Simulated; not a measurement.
# TiC (Fm-3m) under uniaxial strain along [110]

Aim: how do the optical modes of TiC (Fm-3m) shift and split under this strain?

Calculated with an electronic-structure code; DFT LDA, scalar-relativistic, plane waves, PAW; PAW set soft_1.

The database entry behind the starting cell differs from later determinations by our own check (0.1 to 0.3 % short, probably kX units), so it need not match the best structure at ambient conditions.

### Step 1. The starting structure

The structure is cubic, space group Fm-3m (No. 225). Conventional cell: a = 4.319 Å, b = 4.319 Å, c = 4.319 Å, α = 90.00°, β = 90.00°, γ = 90.00°. Nearest to C lie 6 Ti at 2.16 Å. Ti has 6 C at 2.16 Å nearest. Farther neighbours are not listed.

### Step 2. A rough relaxation first

A rough relaxation comes first, because large forces or stress need no tight tolerances yet.

input.yaml

```yaml
crystal:
  lattice:
    - [0.0, 2.1593, 2.1593]
    - [2.1593, 0.0, 2.1593]
    - [2.1593, 2.1593, 0.0]
  atoms:
    - { symbol: C, position: [0.5, 0.5, 0.5] }
    - { symbol: Ti, position: [0.0, 0.0, 0.0] }
kpoints:
  mp_grid: { grid: [8, 8, 8] }
hamiltonian:
  xc: lda
  pseudopotentials: { kind: paw, paw: { folder: soft_1 }, xc_functional: pbe }
scf:
  occupations: { method: gaussian, width: 0.1 }
output:
  forces: true
  stress: true
  eigenvalues: true
relax:
  adjacent_minimum: "off"
  f_tol: 0.05
  max_steps: 80
  cell: { stress_tol: 0.5 }
```

The run is started by

```console
> dft run input.yaml --threads 4 --pin off --max-ram 10240MiB --backend cpu --events-out ev --progress --plain --runs-dir out
```

Numbers of over 12 decimals in the logs are rounded to 6 here.

Log:

```text
The last accepted step is kept in <dir> (removed where the run ends without a failure and the disk answers)
Engine: dft, x86_64-unknown-linux-gnu
Pseudopotentials: kind: paw
Pseudopotential: C, paw, valence charge 4, recommended cutoff 420 eV (normal), soft_1/C.paw
Pseudopotential: Ti, paw, valence charge 12, recommended cutoff 420 eV (normal), soft_1/Ti.paw
Functional definition: SPW92
[...]
--- Relaxed structure (3 steps of the walk, 3 accepted, 1 SCFs on fresh bases) ---
  F+E_penalty+E_count = -2695.18508529 eV   max|allowed force component| = 8.940e-30 eV/Å   (the final SCF, on the basis selected at the relaxed cell)
  cell:  # Å, volume = 19.3384 Å³
    - [0, 2.130413, 2.130413]
    - [2.130413, 0, 2.130413]
    - [2.130413, 2.130413, 0]
  atoms:
    - { symbol: C, position: [0.500000, 0.500000, 0.500000] }
    - { symbol: Ti, position: [0, 0, 0] }
[key lines of the parts left out:]
SCF converged after 6 iterations
Free energy (F): -2695.185085 eV
Fermi energy:    15.120758 eV
P = ⅓ Tr σ = -0.0001 GPa (-0.001 kbar)
```

Wall time 3 s (4 threads of AMD EPYC (Zen 3), shared host); peak memory 0.31 GiB.

Step by step:

```csv
step,energy less that of the first step (eV),largest force component (eV/Å),pressure (GPa),volume (Å³)
1,0.0000,0.0000,-10.51,20.14
2,-0.0276,0.0000,-1.19,19.43
3,-0.0281,0.0000,0.07,19.34
4*,-0.0271,0.0000,0.00,19.34
```

Relaxation steps marked * repeat the geometry before them on a plane-wave basis chosen anew for their cell, so energy and pressure can jump there.

The run keeps the 48 symmetry operations that it works with, so distortions that break them were not tested.

```csv
"conventional cell, symmetrised",before,after,change
a (Å),4.319,4.261,-1.3 %
b (Å),4.319,4.261,-1.3 %
c (Å),4.319,4.261,-1.3 %
volume (Å³/atom),10.07,9.67,-4.0 %
```

Final coordinates:

```
C Ti
1.0
     0.00000    2.13041    2.13041
     2.13041    0.00000    2.13041
     2.13041    2.13041    0.00000
C Ti
1 1
Direct
  0.50000 0.50000 0.50000
  0.00000 0.00000 0.00000
```

Numbers from this step:

* pressure: -7.42e-5 GPa
* volume per atom: 9.669 Å³
* gap on the k-mesh: 0 eV

In this step the volume went from 10.07 to 9.67 Å³/atom.

### Step 3. Relaxation

The cell and atoms are relaxed, since residual forces and stress would shift the frequencies.

input.yaml, the sections that differ from step 2:

```yaml
crystal:
  lattice:
    - [0.0, 2.1304133787, 2.1304133787]
    - [2.1304133787, 0.0, 2.1304133787]
    - [2.1304133787, 2.1304133787, 0.0]
  atoms:
    - { symbol: C, position: [0.5, 0.5, 0.5] }
    - { symbol: Ti, position: [0.0, 0.0, 0.0] }
kpoints:
  mp_grid: { grid: [16, 16, 16] }
output:
  forces: true
  stress: true
  eigenvalues: true
  write_density: true
  write_potential: true
  elf: true
  volumetric_format: npy
relax:
  adjacent_minimum: "off"
  f_tol: 0.005
  max_steps: 80
  cell: { stress_tol: 0.05 }
# hamiltonian, scf: as in step 2
```

Log:

```text
[...]
Crystal: 2 atoms, lattice volume = 19.338 Å³
Basis set: ecut = 420 eV, 339 PW (Γ)
Bands: 12, of which v1, the nominal top of the filled ones, is band 8 counted from 1 (7 counted from 0)
Symmetry: 48 space group operations
[...]
k-points: 145 of 4096
[...]
SCF iter   1: F=—  HF=-2696.233929 eV  |F-HF|=—  |Δ(HF+E_count)|=         —  Δρ=1.44e-1  dr2=5.13e0  ethr=3.10e-3  ⟨swp⟩=4.4  Hψ=8633  notcnv=0
[...]
SCF iter   7: F=-2695.187017 eV  HF=-2695.187017 eV  |F-HF|=6.77e-10  |Δ(HF+E_count)|=  4.80e-10  Δρ=2.30e-6  dr2=8.55e-10  ethr=4.76e-10  ⟨swp⟩=5.2  Hψ=8272  notcnv=0
SCF 1 converged in 7 iterations: F = -2695.187017 eV  dr2 = 8.55e-10
[...]
relax step   1: F+E_penalty+E_count = -2695.18701674 eV  Δ(F+E_penalty+E_count) = +0.000e0 eV  max|allowed force component| = 2.590e-29 eV/Å  Δτ_max = 0.0000 Å  P = -0.010 GPa  Ω = 19.338 Å³  (7 SCF iters, dr2 threshold 1.00e-7 eV, accepted)
[...]
SCF iter   7: F=-2695.187017 eV  HF=-2695.187017 eV  |F-HF|=4.55e-13  |Δ(HF+E_count)|=    0.00e0  Δρ=2.28e-10  dr2=1.15e-17  ethr=1.00e-12  ⟨swp⟩=1.7  Hψ=4213  notcnv=0
SCF 2 converged in 7 iterations: F = -2695.187017 eV  dr2 = 1.15e-17
relax step   2: F+E_penalty+E_count = -2695.18701674 eV  Δ(F+E_penalty+E_count) = -4.593e-10 eV  max|allowed force component| = 2.314e-29 eV/Å  Δτ_max = 0.0000 Å  P = -0.010 GPa  Ω = 19.338 Å³  stress off target by 9.55e-3 GPa  SCF on the basis re-selected at this cell (its energy is not comparable with the rows above)  (7 SCF iters)
basis re-selected at this cell: Δ(F+E_penalty+E_count) = -4.593e-10 eV, ΔP = -0.000 GPa vs the last step (what re-selecting the basis moved, of the pressure what is left beyond the Pulay correction that the steps carried, after the strain that the cell walked since its last selection, with what the two solves' SCF thresholds leave and, on support functions, any second-order correction that the steps lacked; it is no  [...]
SCF converged after 7 iterations
Free energy (F): -2695.187017 eV
[...]
Internal energy: -2695.185172 eV  (E = F + TS)
E sigma→0 (E₀):  -2695.186094 eV
Entropy (-TS):   -0.001845 eV (-0.923 meV/atom)
Fermi energy:    15.154882 eV
[...]
--- Stress (GPa, compression-positive) ---
       -0.009550       0.000000       0.000000
        0.000000      -0.009550      -0.000000
       -0.000000       0.000000      -0.009550
  P = ⅓ Tr σ = -0.0096 GPa (-0.096 kbar)
--- Band table (eV; the first three rows and the last of 145) ---
  k-point 0: bands = [... 4 lower, 2.7258, 15.8221, 15.8221, 15.8221, 16.9265, 16.9265, 16.9265, 16.9994]
  k-point 1: bands = [... 4 lower, 2.8208, 15.3749, 15.6344, 15.6344, 16.2257, 16.2257, 17.1742, 18.0257]
  k-point 2: bands = [... 4 lower, 3.0992, 14.4844, 14.8536, 14.8536, 16.2862, 16.2862, 17.5306, 19.1490]
  k-point 144: bands = [... 4 lower, 5.7131, 11.9561, 11.9561, 12.3580, 18.1006, 18.1006, 18.9039, 20.7488]
--- Relaxed structure (1 steps of the walk, 1 accepted, 1 SCFs on fresh bases) ---
[...]
cell:  # Å, volume = 19.3384 Å³
    - [0.0, 2.1304133787, 2.1304133787]
    - [2.1304133787, 0.0, 2.1304133787]
    - [2.1304133787, 2.1304133787, 0.0]
  atoms:
    - { symbol: C, position: [0.500000, 0.500000, 0.500000] }
    - { symbol: Ti, position: [0.0, 0.0, 0.0] }
```

The job ended after 4 s (4 threads; peak memory 0.37 GiB).

Little changed from the start: no atom moved by 0.005 Å and no cell edge by 0.1 %.

Numbers from this step:

* pressure: -0.009550 GPa

Electrostatic potential energy in the ac plane of the conventional cell at fractional y = 0.000, with atoms of C and Ti within 0.2 Å of it. With pseudopotentials it is smooth inside the atoms' cores, unlike the true potential.

Values in eV, 14 rows by 14 columns, each cell a mean:
```
-28 -26 -14   5  10  -9 -35 -39 -25   3  10  -4 -21 -27
-23 -18  -4  10  13   7  -9 -14  -1  11  13   5 -12 -21
 -6   0   9  14  15  13  10   8  12  15  15  12   5  -4
  9  11  14  15  14  10   5   3   7  12  15  15  13  10
 -1   7  14  14   9  -4 -14 -16 -11   2  12  15  11   3
-31 -15   7  11   0 -18 -26 -26 -23 -11   7  12  -1 -25
-40 -31  -1   9  -6 -23 -28 -28 -26 -16   3   8 -14 -39
-39 -25   3  10  -4 -21 -27 -28 -26 -14   5  10  -9 -35
-14  -1  11  13   5 -12 -21 -23 -18  -4  10  13   7  -9
  8  12  15  15  12   5  -4  -6   0   9  14  15  13  10
  3   7  12  15  15  13  10   9  11  14  15  14  10   5
-16 -11   2  12  15  11   3  -1   7  14  14   9  -4 -14
-26 -23 -11   7  12  -1 -25 -31 -15   7  11   0 -18 -26
-28 -26 -16   3   8 -14 -39 -40 -31  -1   9  -6 -23 -28
```
Columns run along a (4.3 Å; values clipped at the 3rd and 97th percentile), rows up along c (4.3 Å), edges of the conventional cell, whose origin can differ from the input's. Atoms in or near the plane, at fractional coordinates: C at (0.50, 0.00), C at (0.00, 0.50), Ti at (0.00, 0.00), Ti at (0.50, 0.50).

Valence density in the ac plane of the conventional cell at fractional y = 0.000, with atoms of C and Ti within 0.2 Å of it. It is the smooth field of the valence electrons, not physical close to the nuclei.

Ten even steps from '_' (0 e/Å³) to '@' (11 e/Å³), each cell a mean:
```
%%++..______......______--##
--::____________________..--
____________________________
____________________________
____________......__________
..________::++**--..______..
....______--%%@@**..______..
....______--##%%++..______..
__________..----::__________
____________________________
____________________________
....______________________..
**--..______....________::++
@@**..______......______--%%
```
Columns run along a (4.3 Å), rows up along c (4.3 Å), edges of the conventional cell, whose origin can differ from the input's. Atoms in or near the plane, at fractional coordinates: C at (0.50, 0.00), C at (0.00, 0.50), Ti at (0.00, 0.00), Ti at (0.50, 0.50).

ELF in the ac plane of the conventional cell at fractional y = 0.000, with atoms of C and Ti within 0.2 Å of it. It is the smooth field of the valence electrons, not physical close to the nuclei.

Ten even steps from '0' (0.10) to '9' (0.76), each cell a mean:
```
89627942794389
87217998994148
42014777762013
54321123211244
99830266411699
58942799842797
05954887963782
27943898962794
89941488721799
77620134201477
32112445432112
64116999983026
98427975894279
79637820595488
```
Columns run along a (4.3 Å), rows up along c (4.3 Å), edges of the conventional cell, whose origin can differ from the input's. Atoms in or near the plane, at fractional coordinates: C at (0.50, 0.00), C at (0.00, 0.50), Ti at (0.00, 0.00), Ti at (0.50, 0.50).

In this step the volume went from 9.67 to 9.67 Å³/atom.

### Step 4. Tight relaxation

Phonons need small forces and stress, so the relaxation is finished with tight tolerances on 16×16×16 k points.

input.yaml, as its differences from that of step 3:

```diff
@@ -14,3 +14,3 @@
 scf:
-  occupations: { method: gaussian, width: 0.1 }
+  occupations: { method: methfessel_paxton, width: 0.2 }
 output:
@@ -25,4 +25,4 @@
   adjacent_minimum: "off"
-  f_tol: 0.005
-  max_steps: 80
-  cell: { stress_tol: 0.05 }
+  f_tol: 0.001
+  max_steps: 60
+  cell: { stress_tol: 0.01 }
```

Log:

```text
[...]
Crystal: 2 atoms, lattice volume = 19.338 Å³
Basis set: ecut = 420 eV, 339 PW (Γ)
Bands: 12, of which v1, the nominal top of the filled ones, is band 8 counted from 1 (7 counted from 0)
Symmetry: 48 space group operations
[...]
k-points: 145 of 4096
[...]
k-point 144: bands = [... 4 lower, 5.7134, 11.9562, 11.9562, 12.3582, 18.1003, 18.1003, 18.9034, 20.7485]
--- Relaxed structure (1 steps of the walk, 1 accepted, 1 SCFs on fresh bases) ---
[...]
cell:  # Å, volume = 19.3384 Å³
    - [0.0, 2.1304133787, 2.1304133787]
    - [2.1304133787, 0.0, 2.1304133787]
    - [2.1304133787, 2.1304133787, 0.0]
  atoms:
    - { symbol: C, position: [0.500000, 0.500000, 0.500000] }
    - { symbol: Ti, position: [0.0, 0.0, 0.0] }
[key lines of the parts left out:]
SCF converged after 4 iterations
Free energy (F): -2695.186354 eV
Fermi energy:    15.157859 eV
P = ⅓ Tr σ = -0.0083 GPa (-0.083 kbar)
```

It took 4.5 s on 4 threads; peak memory 0.36 GiB.

Little changed from the start: no atom moved by 0.005 Å and no cell edge by 0.1 %.

Numbers from this step:

* pressure: -0.008301 GPa

ELF in the ac plane of the conventional cell at fractional y = 0.000, with atoms of C and Ti within 0.2 Å of it. It is the smooth field of the valence electrons, not physical close to the nuclei.

Ten even steps from '_' (0.10) to '@' (0.76), each cell a mean:
```
%%@@**::##@@==::##@@==--%%@@
%%##::..##@@@@%%@@@@==..==%%
==::__..==########**::__..--
++==--::....::--::....::====
@@@@%%--__::****==....**@@@@
++%%@@==::##@@@@%%==::##@@##
__++@@++==%%%%##@@**--##%%::
::##@@==--%%@@%%@@**::##@@==
%%@@@@==..==%%%%##::..##@@@@
####**::__..--==::__..==####
--::....::====++==--::....::
**==....**@@@@@@@@%%--__::**
@@%%==::##@@##++%%@@==::##@@
##@@**--##%%::__++@@++==%%%%
```
Columns run along a (4.3 Å), rows up along c (4.3 Å), edges of the conventional cell, whose origin can differ from the input's. Atoms in or near the plane, at fractional coordinates: C at (0.50, 0.00), C at (0.00, 0.50), Ti at (0.00, 0.00), Ti at (0.50, 0.50).

Electrostatic potential energy in the ac plane of the conventional cell at fractional y = 0.000, with atoms of C and Ti within 0.2 Å of it. With pseudopotentials it is smooth inside the atoms' cores, unlike the true potential.

Values in eV, 14 rows by 14 columns, each cell a mean:
```
-28 -26 -14   5  10  -9 -35 -39 -25   3  10  -4 -21 -27
-23 -18  -4  10  13   7  -9 -14  -1  11  13   5 -12 -21
 -6   0   9  14  15  13  10   8  12  15  15  12   5  -4
  9  11  14  15  14  10   5   3   7  12  15  15  13  10
 -1   7  14  14   9  -4 -14 -16 -11   2  12  15  11   3
-31 -15   7  11   0 -18 -26 -26 -23 -11   7  12  -1 -25
-40 -31  -1   9  -6 -23 -28 -28 -26 -16   3   8 -14 -39
-39 -25   3  10  -4 -21 -27 -28 -26 -14   5  10  -9 -35
-14  -1  11  13   5 -12 -21 -23 -18  -4  10  13   7  -9
  8  12  15  15  12   5  -4  -6   0   9  14  15  13  10
  3   7  12  15  15  13  10   9  11  14  15  14  10   5
-16 -11   2  12  15  11   3  -1   7  14  14   9  -4 -14
-26 -23 -11   7  12  -1 -25 -31 -15   7  11   0 -18 -26
-28 -26 -16   3   8 -14 -39 -40 -31  -1   9  -6 -23 -28
```
Columns run along a (4.3 Å; values clipped at the 3rd and 97th percentile), rows up along c (4.3 Å), edges of the conventional cell, whose origin can differ from the input's. Atoms in or near the plane, at fractional coordinates: C at (0.50, 0.00), C at (0.00, 0.50), Ti at (0.00, 0.00), Ti at (0.50, 0.50).

Valence density in the ac plane of the conventional cell at fractional y = 0.000, with atoms of C and Ti within 0.2 Å of it. It is the smooth field of the valence electrons, not physical close to the nuclei.

Values in e/Å³, 14 rows by 14 columns, each cell a mean:
```
10  6  2  1  1  1  2  2  1  1  1  1  4  8
 4  3  1  0  0  1  1  1  1  1  0  0  1  4
 1  1  0  0  0  0  1  1  1  0  0  0  0  1
 1  0  0  0  0  0  1  1  0  0  0  0  0  1
 1  1  0  0  0  1  2  2  1  1  0  0  1  1
 2  1  1  0  1  3  6  7  4  1  0  1  1  1
 2  2  1  1  1  4 10 11  7  2  1  1  1  2
 2  1  1  1  1  4  8 10  6  2  1  1  1  2
 1  1  1  0  0  1  4  4  3  1  0  0  1  1
 1  1  0  0  0  0  1  1  1  0  0  0  0  1
 1  0  0  0  0  0  1  1  0  0  0  0  0  1
 2  1  1  0  0  1  1  1  1  0  0  0  1  2
 7  4  1  0  1  1  1  2  1  1  0  1  3  6
11  7  2  1  1  1  2  2  2  1  1  1  4 10
```
Columns run along a (4.3 Å), rows up along c (4.3 Å), edges of the conventional cell, whose origin can differ from the input's. Atoms in or near the plane, at fractional coordinates: C at (0.50, 0.00), C at (0.00, 0.50), Ti at (0.00, 0.00), Ti at (0.50, 0.50).

The forces vanish by symmetry and the pressure is -0.008 GPa, within the tolerances set. The cell now holds 9.67 Å³/atom.

### Step 5. Zone-centre response at rest

The force constants come from the linear response of the density to a displacement.

The modes at rest are the reference of the series.

input.yaml, the sections that differ from step 4:

```yaml
output:
  eigenvalues: true
phonons:
  method: dfpt
# crystal, kpoints, hamiltonian, scf: as in step 4
# relax: removed
```

Log:

```text
[...]
Crystal: 2 atoms, lattice volume = 19.338 Å³
Basis set: ecut = 420 eV, 339 PW (Γ), exchange–correlation on 48×48×48 points (8 copies of the dense FFT grid, shifted against one another)
Bands: 12, of which v1, the nominal top of the filled ones, is band 8 counted from 1 (7 counted from 0)
Symmetry: 48 space group operations
k-points: 349 of 4096 (irreducible under 8 space group operations, time reversal used)
[...]
SCF iter   1: F=—  HF=-2696.233538 eV  |F-HF|=—  |Δ(HF+E_count)|=         —  Δρ=1.44e-1  dr2=5.13e0  ethr=3.10e-3  ⟨swp⟩=4.3  Hψ=20289  notcnv=0
[...]
SCF iter   8: F=-2695.186354 eV  HF=-2695.186354 eV  |F-HF|=1.36e-12  |Δ(HF+E_count)|=  1.48e-10  S|Δr|=    0.00e0  Δρ=1.31e-7  dr2=1.96e-12  ethr=1.00e-12  ⟨swp⟩=3.8  Hψ=19248  notcnv=0
SCF 1 converged in 8 iterations: F = -2695.186354 eV  dr2 = 1.96e-12
[...]
DFPT response loops at Γ: preconditioner auto → Kerker (q_TF=auto, 2.643 Å⁻¹) (partly filled bands, converged f_vac=0.000); β = 1.00, the filter's whole step (`scf.mixing.beta` (0.50) is not read by the response loops under this deck's `scf.mixing.preconditioner`; to damp them name `kerker` or `kerker_dos`, under which they read `scf.mixing.beta`, and type it under 1.00, their step now; both keys bind the ground state too); Broyden in place of MSR1
SCF converged after 8 iterations
[...]
Free energy (F): -2695.186354 eV
[...]
Internal energy: -2695.186048 eV  (E = F + TS)
E sigma→0 (E₀):  -2695.186278 eV
Entropy (-TS):   -0.000306 eV (-0.153 meV/atom)
Fermi energy:    15.157858 eV
[...]
--- Band table (eV; the first three rows and the last of 349) ---
  k-point 0: bands = [... 4 lower, 2.7261, 15.8217, 15.8217, 15.8217, 16.9270, 16.9270, 16.9270, 16.9990]
  k-point 1: bands = [... 4 lower, 2.8210, 15.3747, 15.6342, 15.6342, 16.2255, 16.2255, 17.1744, 18.0257]
  k-point 2: bands = [... 4 lower, 3.0995, 14.4844, 14.8537, 14.8537, 16.2859, 16.2859, 17.5307, 19.1490]
  k-point 348: bands = [... 4 lower, 5.7134, 11.9562, 11.9562, 12.3582, 18.1003, 18.1003, 18.9034, 20.7485]
--- Phonons (Γ-DFPT): 2 representative perturbations + reference, on 349 of 4096 k-points (Σ response iterations 6) ---
  k mesh reduced under 8 symmetry operations, with k and −k counted as one. Each operation leaves every solved perturbation unchanged. A smaller set is not used because it would not reduce the number of displacements times k-points to solve
  ASR residual: 6.112e-5 → 0.000e0 eV/Å²; symmetrization residual: 2.874e-7 eV/Å²
  ASR residual per site (eV/Å²): 4.45e-5 6.11e-5
  Γ frequencies (cm⁻¹): 0.00 0.00 0.00 554.88 554.88 554.88
  non-analytic LO–TO correction: not included (Born effective charges unavailable; polar crystals: no LO–TO splitting at Γ)
```

Elapsed: 15 s, on 4 threads; peak memory 0.58 GiB; 45 s of CPU time.

Numbers from this step:

- sum-rule residual before enforcement: 6.11e-5 eV/Å²
- point group: m-3m
- highest optical mode at the zone centre (no LO-TO term): 554.9 cm⁻¹
- lowest optical zone-centre mode: 554.9 cm⁻¹

Patterns of degenerate modes are one choice out of their space. The modes at Γ (shares of kinetic energy by element, %):

```csv
mode,frequency (cm⁻¹),symmetry,C %,Ti %
1,0.0,acoustic,20,80
2,0.0,acoustic,20,80
3,0.0,acoustic,20,80
4,554.9,T1u,80,20
5,554.9,T1u,80,20
6,554.9,T1u,80,20
```

Displacements in mode 4 (554.9 cm⁻¹), the largest set to 1:
```
C1   0.00  0.00  1.00
Ti2  0.00  0.00 -0.25
```

Before it was imposed, the acoustic sum rule was missed by 6.1e-5 eV/Å². Small misses are needed for a sound result but don't prove that mesh and cutoff are converged. The lowest optical mode is real, 555 cm⁻¹.

(Part 1 of 2 ends here.)

[Logs are printed without paths, hosts, clocks, repeated set-up lines and the standing remarks that a program may print on its own settings, such as how far it seeks lower states.]

[Hosts, paths, dates, database ids (printed as entryN), source tags and the programs' standing remarks are cut or masked in the printed files.]
